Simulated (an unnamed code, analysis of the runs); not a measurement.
# Scatterers in a linear Cs chain, part 3 of 4

Which defect blocks the current most, and in which spin?

unnamed code; DFT PBE, plane waves, PAW; relaxation of a chain's period (the session's first sound run).

So far. Step 3 (The wire at its relaxed period): At the computed energy nearest the Fermi level there are 1 channel a spin, and the thermal average gives 1.000 G₀. Step 4 (Relaxation of the scattering region, 13 atoms, spin …): The largest force component on a free atom ends at 0.005 eV/Å, under the limit of 0.03. O ends nearest to Cs at 2.34 Å and Cs at 2.34 Å. 2 atoms of the wire itself, hydrogen apart, moved by over 0.45 Å, up to 0.68 Å.

## (5) The open system, 13 atoms, defect O placed at the side, bridge site

This step: DFT PBE, plane waves, PAW; transmission of a junction in a chain (unnamed code).

The cell is now read as a scatterer between two semi-infinite leads, named by two sites one period apart. The scattering states in its self-consistent potential are matched to the leads' states at each energy. One point across is taken, as for a wire in vacuum.

Contents of input.yaml:

```yaml
crystal:
  lattice:
    - [7.5, 0.0, 0.0]
    - [0.0, 7.5, 0.0]
    - [0.0, 0.0, 59.5326409568]
  atoms:
    - { symbol: Cs, position: [0.5, 0.5, 0.0] }
    - { symbol: Cs, position: [0.5, 0.5, 0.083333333] }
    - { symbol: Cs, position: [0.5, 0.5, 0.166666667] }
    - { symbol: Cs, position: [0.5, 0.5, 0.25] }
    - { symbol: Cs, position: [0.5, 0.4992731572, 0.3359022509] }
    - { symbol: Cs, position: [0.5, 0.4948407992, 0.4183826359] }
    - { symbol: Cs, position: [0.5, 0.5867258619, 0.5023779254] }
    - { symbol: Cs, position: [0.5, 0.5886353553, 0.5810476071] }
    - { symbol: Cs, position: [0.5, 0.5, 0.666666667] }
    - { symbol: Cs, position: [0.5, 0.5, 0.75] }
    - { symbol: Cs, position: [0.5, 0.5, 0.833333333] }
    - { symbol: Cs, position: [0.5, 0.5, 0.916666667] }
    - { symbol: O, position: [0.5, 0.5975371258, 0.54168892] }
kpoints:
  mp_grid: { grid: [1, 1, 3] }
scf:
  occupations: { method: fermi_dirac, width: 0.05 }
hamiltonian:
  xc: pbe
output:
  transmission:
    e_range: [-2, 2]
    de: 0.035
    kmesh: [1, 1]
    reduced_basis: true
    leads: [[11, 0]]
  dos: { projected: true, e_range: [-4, 3] }
  write_potential: true
  write_density: true
  volumetric_format: npy
  elf: true
```

Run with:

```bash
> dft run input.yaml --threads 4 --pin off --max-ram 8192MiB --backend cpu --events-out ev --progress --plain --runs-dir out
```

Numbers of over 12 decimals in the logs are rounded to 6 here.

The program printed:

```text
[...]
Crystal: 13 atoms, lattice volume = 3348.711 Å³
Basis set: ecut = 420 eV, 65503 PW (Γ)
Bands: 70, of which v1, the nominal top of the filled ones, is band 57 counted from 1 (56 counted from 0)
Symmetry: 2 space group operations
[...]
k-points: 2 of 3 (time reversal used)
[...]
SCF iter   1: F=—  HF=-68618.282998 eV  |F-HF|=—  |Δ(HF+E_count)|=         —  Δρ=3.51e-2  dr2=3.51e2  ethr=1.77e-3  ⟨swp⟩=27.5  Hψ=1060  notcnv=0
[...]
SCF iter  14: F=-68615.793259 eV  HF=-68615.793259 eV  |F-HF|=7.47e-9  |Δ(HF+E_count)|=   9.01e-9  Δρ=6.28e-7  dr2=3.81e-8  ethr=8.77e-11  ⟨swp⟩=41.5  Hψ=780  notcnv=0
SCF 1 converged in 14 iterations: F = -68615.793259 eV  dr2 = 3.81e-8
[...]
transmission: 75 of 450 steps passed
transmission: 150 of 450 steps passed
[...]
transmission: 450 of 450 steps passed
WARN: The input density's exchange-correlation potential varies sharply where the density is thin. Do not read a vacuum level from v_tot or v_xc, or from such a field of the output density. On a cell that repeats whose density bears no net charge and no dipole along the vacuum's axis use v_es (v_loc + v_h of the components); under efield.dipole_correction with no amplitude use v_es + v_field, which holds any external [...]
SCF converged after 14 iterations
Free energy (F): -68615.793259 eV
[...]
Internal energy: -68615.687930 eV  (E = F + TS)
E sigma→0 (E₀):  -68615.740595 eV
Entropy (-TS):   -0.105329 eV (-8.102 meV/atom)
Fermi energy:    -0.744863 eV
[...]
--- Band table (eV) ---
  k-point 0: bands = [... 53 lower, -1.1466, -1.0945, -0.9370, -0.8478, -0.6489, -0.5014, -0.2631, -0.0864, ... 9 higher]
  k-point 1: bands = [... 53 lower, -1.1706, -1.0637, -0.9718, -0.8122, -0.6800, -0.4738, -0.2897, -0.0582, ... 9 higher]
--- Transmission ---
  basis      : 497 plane waves across, 75 finite elements along
  points     : 1, standing for a mesh of 1 x 1
[...]
crystal 0  : Cs1, at the sites [11, 0], period 4.9611 Å, over 39.69 Å; its Hamiltonian steps by up to 7.0 meV
[...]
filled         : 1.4 meV over the level at which it is neutral
    channels       : 1.000000e0 a spin
[...]
junction   : crystal 0 to crystal 0, -2.48 to 52.09 Å
    transmission   : 2.039696e-1 a spin
    error estimate : 7.375238e-5 a spin from the reduction of the transverse basis, at the most 3.034616e-4 at 1.920000 eV
    conductance    : 2.7319e13 S/m² at 300 K (2.7228e13 on every other energy)
    error estimate : 0.3 % from the energy spacing and 0.0 % from band edges of the leads and from resonances (wavevectors taken as independent; lower de), 0.0 % from the reduction of the transverse basis, 4.6 % from the steps of its leads' Hamiltonians or their offsets (lay more layers), 0.4 % from the distance to neutral
    resistance     : 2.9345e-2 Ω µm² beyond half of each lead's own
```

Wall time 69 s (4 threads of Arm Neoverse V2, shared host); peak memory 2.7 GiB; 4.1 min of CPU time.

This step gave:

```yaml
energy_at_zero_smearing: -68615.7406 eV
transmission_at_the_energy_nearest_the_fermi_level_one_spin: 0.2040
step_of_the_lead_s_hamiltonian: 7 meV
conductance_of_the_junction: 0.1983 G₀
```

Transmission, one spin against energy, zero at the Fermi level:

energy (eV), transmission, one spin and a bar:
```
   -2.000      0.000 
   -1.790      0.000 
   -1.615      0.000 
   -1.405      0.000 
   -1.195      0.000 
   -0.985      0.000 
   -0.810      0.000 
   -0.600      0.000 
   -0.390      0.373 ###########################
   -0.215      0.310 #######################
   -0.005      0.204 ###############
    0.205      0.093 #######
    0.415      0.072 #####
    0.590      0.070 #####
    0.800      0.080 ######
    1.010      0.096 #######
    1.185      0.000 
    1.395      0.178 #############
    1.605      0.385 ############################
    1.710      0.409 ##############################
    1.815      0.387 ############################
```

Table of open channels of the lead, one spin by energy, zero at the Fermi level:

| energy (eV) | open channels of the lead, one spin |
| --- | --- |
| -0.600 | 0 |
| -0.390 | 1 |
| -0.215 | 1 |
| -0.005 | 1 |
| 0.205 | 1 |
| 0.415 | 1 |
| 0.590 | 1 |
| 0.800 | 1 |
| 1.010 | 1 |
| 1.185 | 0 |
| 1.395 | 1 |
| 1.605 | 2 |
| 1.815 | 3 |

Projected DOS an atom over height of the atomic layer and energy from the Fermi level. Layers: Cs Cs Cs Cs Cs Cs Cs O Cs Cs Cs Cs Cs (hydrogen named only where alone); broadened by a Gaussian of 0.15 eV, since few k-points sample the long cell.

Ten even steps from '_' (0.0 states/eV) to '@' (9.3 states/eV), each cell a mean:
```
____________..__..________
____________..__..________
__________________________
________..__________..____
________..__________..____
____....__..______..__....
............______........
............__--__........
______________@@__________
______________**__________
__________________________
__________________________
__________________________
__________________________
__________________________
__________________________
__________________________
__________________________
__________________________
__________________________
__________________________
__________________________
```
Columns: height of the atomic layer (Å) from 0 to 54.6 (not evenly spaced); rows upwards: energy from the Fermi level (eV) from -3.98 to 1.47.

ELF in the cb plane at fractional x = 0.500, with atoms of Cs and O within 0.2 Å of it. It is the smooth field of the valence electrons, not physical close to the nuclei.

Values, 11 rows by 16 columns, each cell a mean:
```
0.94 0.78 0.70 0.72 0.33 0.02 0.00 0.00 0.03 0.08 0.01 0.01 0.00 0.04 0.43 0.74
0.64 0.21 0.15 0.29 0.15 0.03 0.16 0.13 0.09 0.26 0.05 0.18 0.12 0.03 0.21 0.26
0.18 0.09 0.10 0.07 0.10 0.22 0.68 0.62 0.22 0.55 0.19 0.74 0.61 0.15 0.11 0.06
0.13 0.59 0.63 0.15 0.10 0.52 0.77 0.74 0.46 0.77 0.45 0.70 0.81 0.39 0.08 0.22
0.34 0.79 0.77 0.42 0.10 0.63 0.53 0.45 0.54 0.64 0.54 0.28 0.71 0.48 0.08 0.54
0.44 0.53 0.47 0.53 0.08 0.48 0.82 0.80 0.37 0.73 0.38 0.81 0.81 0.34 0.07 0.64
0.30 0.82 0.82 0.40 0.06 0.17 0.57 0.55 0.14 0.40 0.13 0.63 0.48 0.12 0.06 0.48
0.11 0.48 0.53 0.12 0.10 0.04 0.09 0.08 0.04 0.16 0.02 0.10 0.06 0.05 0.10 0.15
0.23 0.07 0.07 0.09 0.28 0.06 0.00 0.00 0.01 0.03 0.00 0.00 0.00 0.11 0.30 0.08
0.72 0.30 0.23 0.47 0.68 0.21 0.00 0.00 0.00 0.00 0.00 0.00 0.01 0.32 0.72 0.46
0.95 0.84 0.78 0.85 0.69 0.14 0.00 0.00 0.00 0.00 0.00 0.00 0.00 0.22 0.76 0.86
```
Columns run along c (16.0 Å, from fractional 0.39 to 0.66 of the cell), rows up along b (7.5 Å). Atoms in or near the plane, at fractional coordinates: Cs at (0.42, 0.49), Cs at (0.50, 0.59), Cs at (0.58, 0.59), O at (0.54, 0.60).

Valence density in the cb plane at fractional x = 0.500, with atoms of Cs and O within 0.2 Å of it. It is the smooth field of the valence electrons, not physical close to the nuclei.

Ten steps, logarithmic in the rise over the least value, from '0' (0.0 e/Å³) to '9' (6.4 e/Å³), each cell a mean:
```
00000000000000000000000000000000000000000000
00000000000000000000000000000000000000000000
00000000000000000000000000000000000000000000
00000000000000000111100000000011110000000000
00000000000000001233321112211123332100000000
00011111000000013455542245432345554210000000
00123332100000124566654468853456565320000001
01245554310000135643564589974564356421000013
02456565420000135643564589964564356421000124
12465246521000124566653357643456665320000135
02465356521000013455542233322345553210000125
01356665420000001233321111111123332100000024
01234554210000000111100000000001110000000012
00112322100000000000000000000000000000000001
00001110000000000000000000000000000000000000
00000000000000000000000000000000000000000000
00000000000000000000000000000000000000000000
00000000000000000000000000000000000000000000
00000000000000000000000000000000000000000000
00000000000000000000000000000000000000000000
```
Columns run along c (16.0 Å, from fractional 0.39 to 0.66 of the cell), rows up along b (7.5 Å). Atoms in or near the plane, at fractional coordinates: Cs at (0.42, 0.49), Cs at (0.50, 0.59), Cs at (0.58, 0.59), O at (0.54, 0.60).

Electrostatic potential energy in the cb plane at fractional x = 0.500, with atoms of Cs and O within 0.2 Å of it. With pseudopotentials it is smooth inside the atoms' cores, unlike the true potential.

Ten even steps from '0' (-27 eV) to '9' (4 eV), each cell a mean:
```
99999999999999999999999999999999999999999999
99999999999999999999999999999999999999999999
99999999999999999888999999999999889999999999
99999999999999998888899999999988888899999999
99988888899999988776789999999876678889999998
98888788889999887421368998999742136789999888
88876567788999885100027951278510002689999887
88741013688899873011005710037301100588998876
87510000478899873011005810048301100588998873
87300000278899885000017984598510002688998862
87400000378899887521368999999752136889998862
87610001578899988776789999999887678889998875
88753225788899998888889999999988888899998887
98877667888999999888999999999999889999999888
99888888889999999999999999999999999999999988
99988888899999999999999999999999999999999998
99999999999999999999999999999999999999999999
99999999999999999999999999999999999999999999
99999999999999999999999999999999999999999999
99999999999999999999999999999999999999999999
```
Columns run along c (16.0 Å, from fractional 0.39 to 0.66 of the cell; values clipped at the 3rd and 97th percentile), rows up along b (7.5 Å). Atoms in or near the plane, at fractional coordinates: Cs at (0.42, 0.49), Cs at (0.50, 0.59), Cs at (0.58, 0.59), O at (0.54, 0.60).

By hand: the program gives 2.7319 × 10^13 S/m² over the cell's cross-section of 56.25 Å² = 5.625 × 10^-19 m², so one cell conducts 1.537 × 10^-5 S. Divided by G0 = 2e²/h = 7.748 × 10^-5 S this is 0.198 G0, a resistance of 65.1 kΩ.

The conductance is 0.198 G₀, with 1 channel a spin open in the lead. The lead's Hamiltonian steps by 7.0 meV, which the program lets pass, though it counts in the error estimate.

## (6) Conductance and thermopower from T(E)

This step: Landauer integrals over the computed T(E), interpolated linearly between its energies (analysis of the runs above).

Conductance and thermopower are moments of T(E) over the thermal window; sliding the window along E stands for a gate that leaves T(E) rigid.

Numbers from this step:

| Quantity | Value |
| --- | --- |
| conductance at 300 K, interpolated from T(E) | 0.1982 G₀ |
| thermopower at 300 K | 23.22 μV/K |
| Lorenz number over L0 | 0.9596 |

T(E) held rigid; rough near sharp steps of T(E). The conductance at 300 K by shift of the leads' level:

| shift of the leads' level (eV) | conductance at 300 K (G₀) |
| --- | --- |
| -0.650 | 0.00190 |
| -0.600 | 0.0127 |
| -0.550 | 0.0714 |
| -0.450 | 0.329 |
| -0.400 | 0.360 |
| -0.350 | 0.362 |
| -0.300 | 0.351 |
| -0.200 | 0.302 |
| -0.150 | 0.275 |
| -0.100 | 0.252 |
| -0.050 | 0.228 |
| 0.050 | 0.165 |
| 0.100 | 0.135 |
| 0.150 | 0.112 |
| 0.200 | 0.0965 |
| 0.300 | 0.0809 |
| 0.350 | 0.0766 |
| 0.400 | 0.0732 |
| 0.450 | 0.0707 |
| 0.550 | 0.0696 |
| 0.600 | 0.0709 |
| 0.650 | 0.0728 |
| 0.700 | 0.0749 |
| 0.800 | 0.0800 |
| 0.850 | 0.0835 |
| 0.900 | 0.0877 |
| 0.950 | 0.0913 |
| 1.050 | 0.0735 |
| 1.100 | 0.0372 |
| 1.150 | 0.00920 |
| 1.200 | 0.00194 |
| 1.300 | 0.0189 |
| 1.350 | 0.0766 |
| 1.400 | 0.172 |
| 1.450 | 0.255 |
| 1.550 | 0.352 |
| 1.600 | 0.379 |
| 1.650 | 0.396 |

T(E) held rigid; rough near sharp steps of T(E). The thermopower at 300 K by shift of the leads' level:

shift of the leads' level (eV), thermopower at 300 K (μV/K) and a bar from the least value:
```
   -0.650       -531 
   -0.550       -211 #############
   -0.450        -28 #####################
   -0.300          7 ######################
   -0.200         13 #######################
   -0.100         14 #######################
    0.000         23 #######################
    0.100         29 #######################
    0.250         13 #######################
    0.350          7 #######################
    0.450          4 ######################
    0.550         -1 ######################
    0.650         -4 ######################
    0.750         -5 ######################
    0.900         -6 ######################
    1.000         14 #######################
    1.100        134 ############################
    1.200        186 ##############################
    1.300       -269 ###########
    1.450        -40 #####################
    1.550        -14 ######################
    1.650         -5 ######################
```

The two levels move by half the bias each and T(E) is held rigid. The current from the zero-bias T(E) by bias:

| bias (V) | current from the zero-bias T(E) (μA) |
| --- | --- |
| 0.000 | 0 |
| 0.100 | 1.53 |
| 0.200 | 3.04 |
| 0.300 | 4.53 |
| 0.400 | 6.05 |
| 0.500 | 7.63 |
| 0.600 | 9.27 |
| 0.700 | 11.0 |
| 0.800 | 12.7 |
| 0.900 | 14.3 |
| 1.000 | 15.7 |
| 1.100 | 16.5 |
| 1.200 | 16.9 |
| 1.300 | 17.2 |
| 1.400 | 17.5 |
| 1.500 | 17.8 |
| 1.600 | 18.1 |
| 1.700 | 18.4 |
| 1.800 | 18.7 |
| 1.900 | 19.1 |
| 2.000 | 19.4 |

By hand, Mott's formula: S = −(π²k²T/3e) d ln T/dE, and π²k²T/3e = 7.33 μV/K × eV at 300 K. The computed T is 0.243 at -0.075 eV and 0.153 at +0.065 eV, so d ln T/dE ≈ -3.31 per eV and S ≈ 24.3 μV/K, against 23.2 from the integrals.

The thermopower is 23.2 μV/K. The Lorenz ratio is 0.96, where the Wiedemann-Franz law gives 1. Moving the level by up to 0.1 eV either way gives 14 to 29 μV/K.

(Continued in part 4 of 4.)

[Logs are printed without paths, hosts, clocks, repeated set-up lines and the standing remarks that a program may print on its own settings, such as how far it seeks lower states.]

[Hosts, paths, dates, database ids (printed as entryN), source tags and the programs' standing remarks are cut or masked in the printed files.]
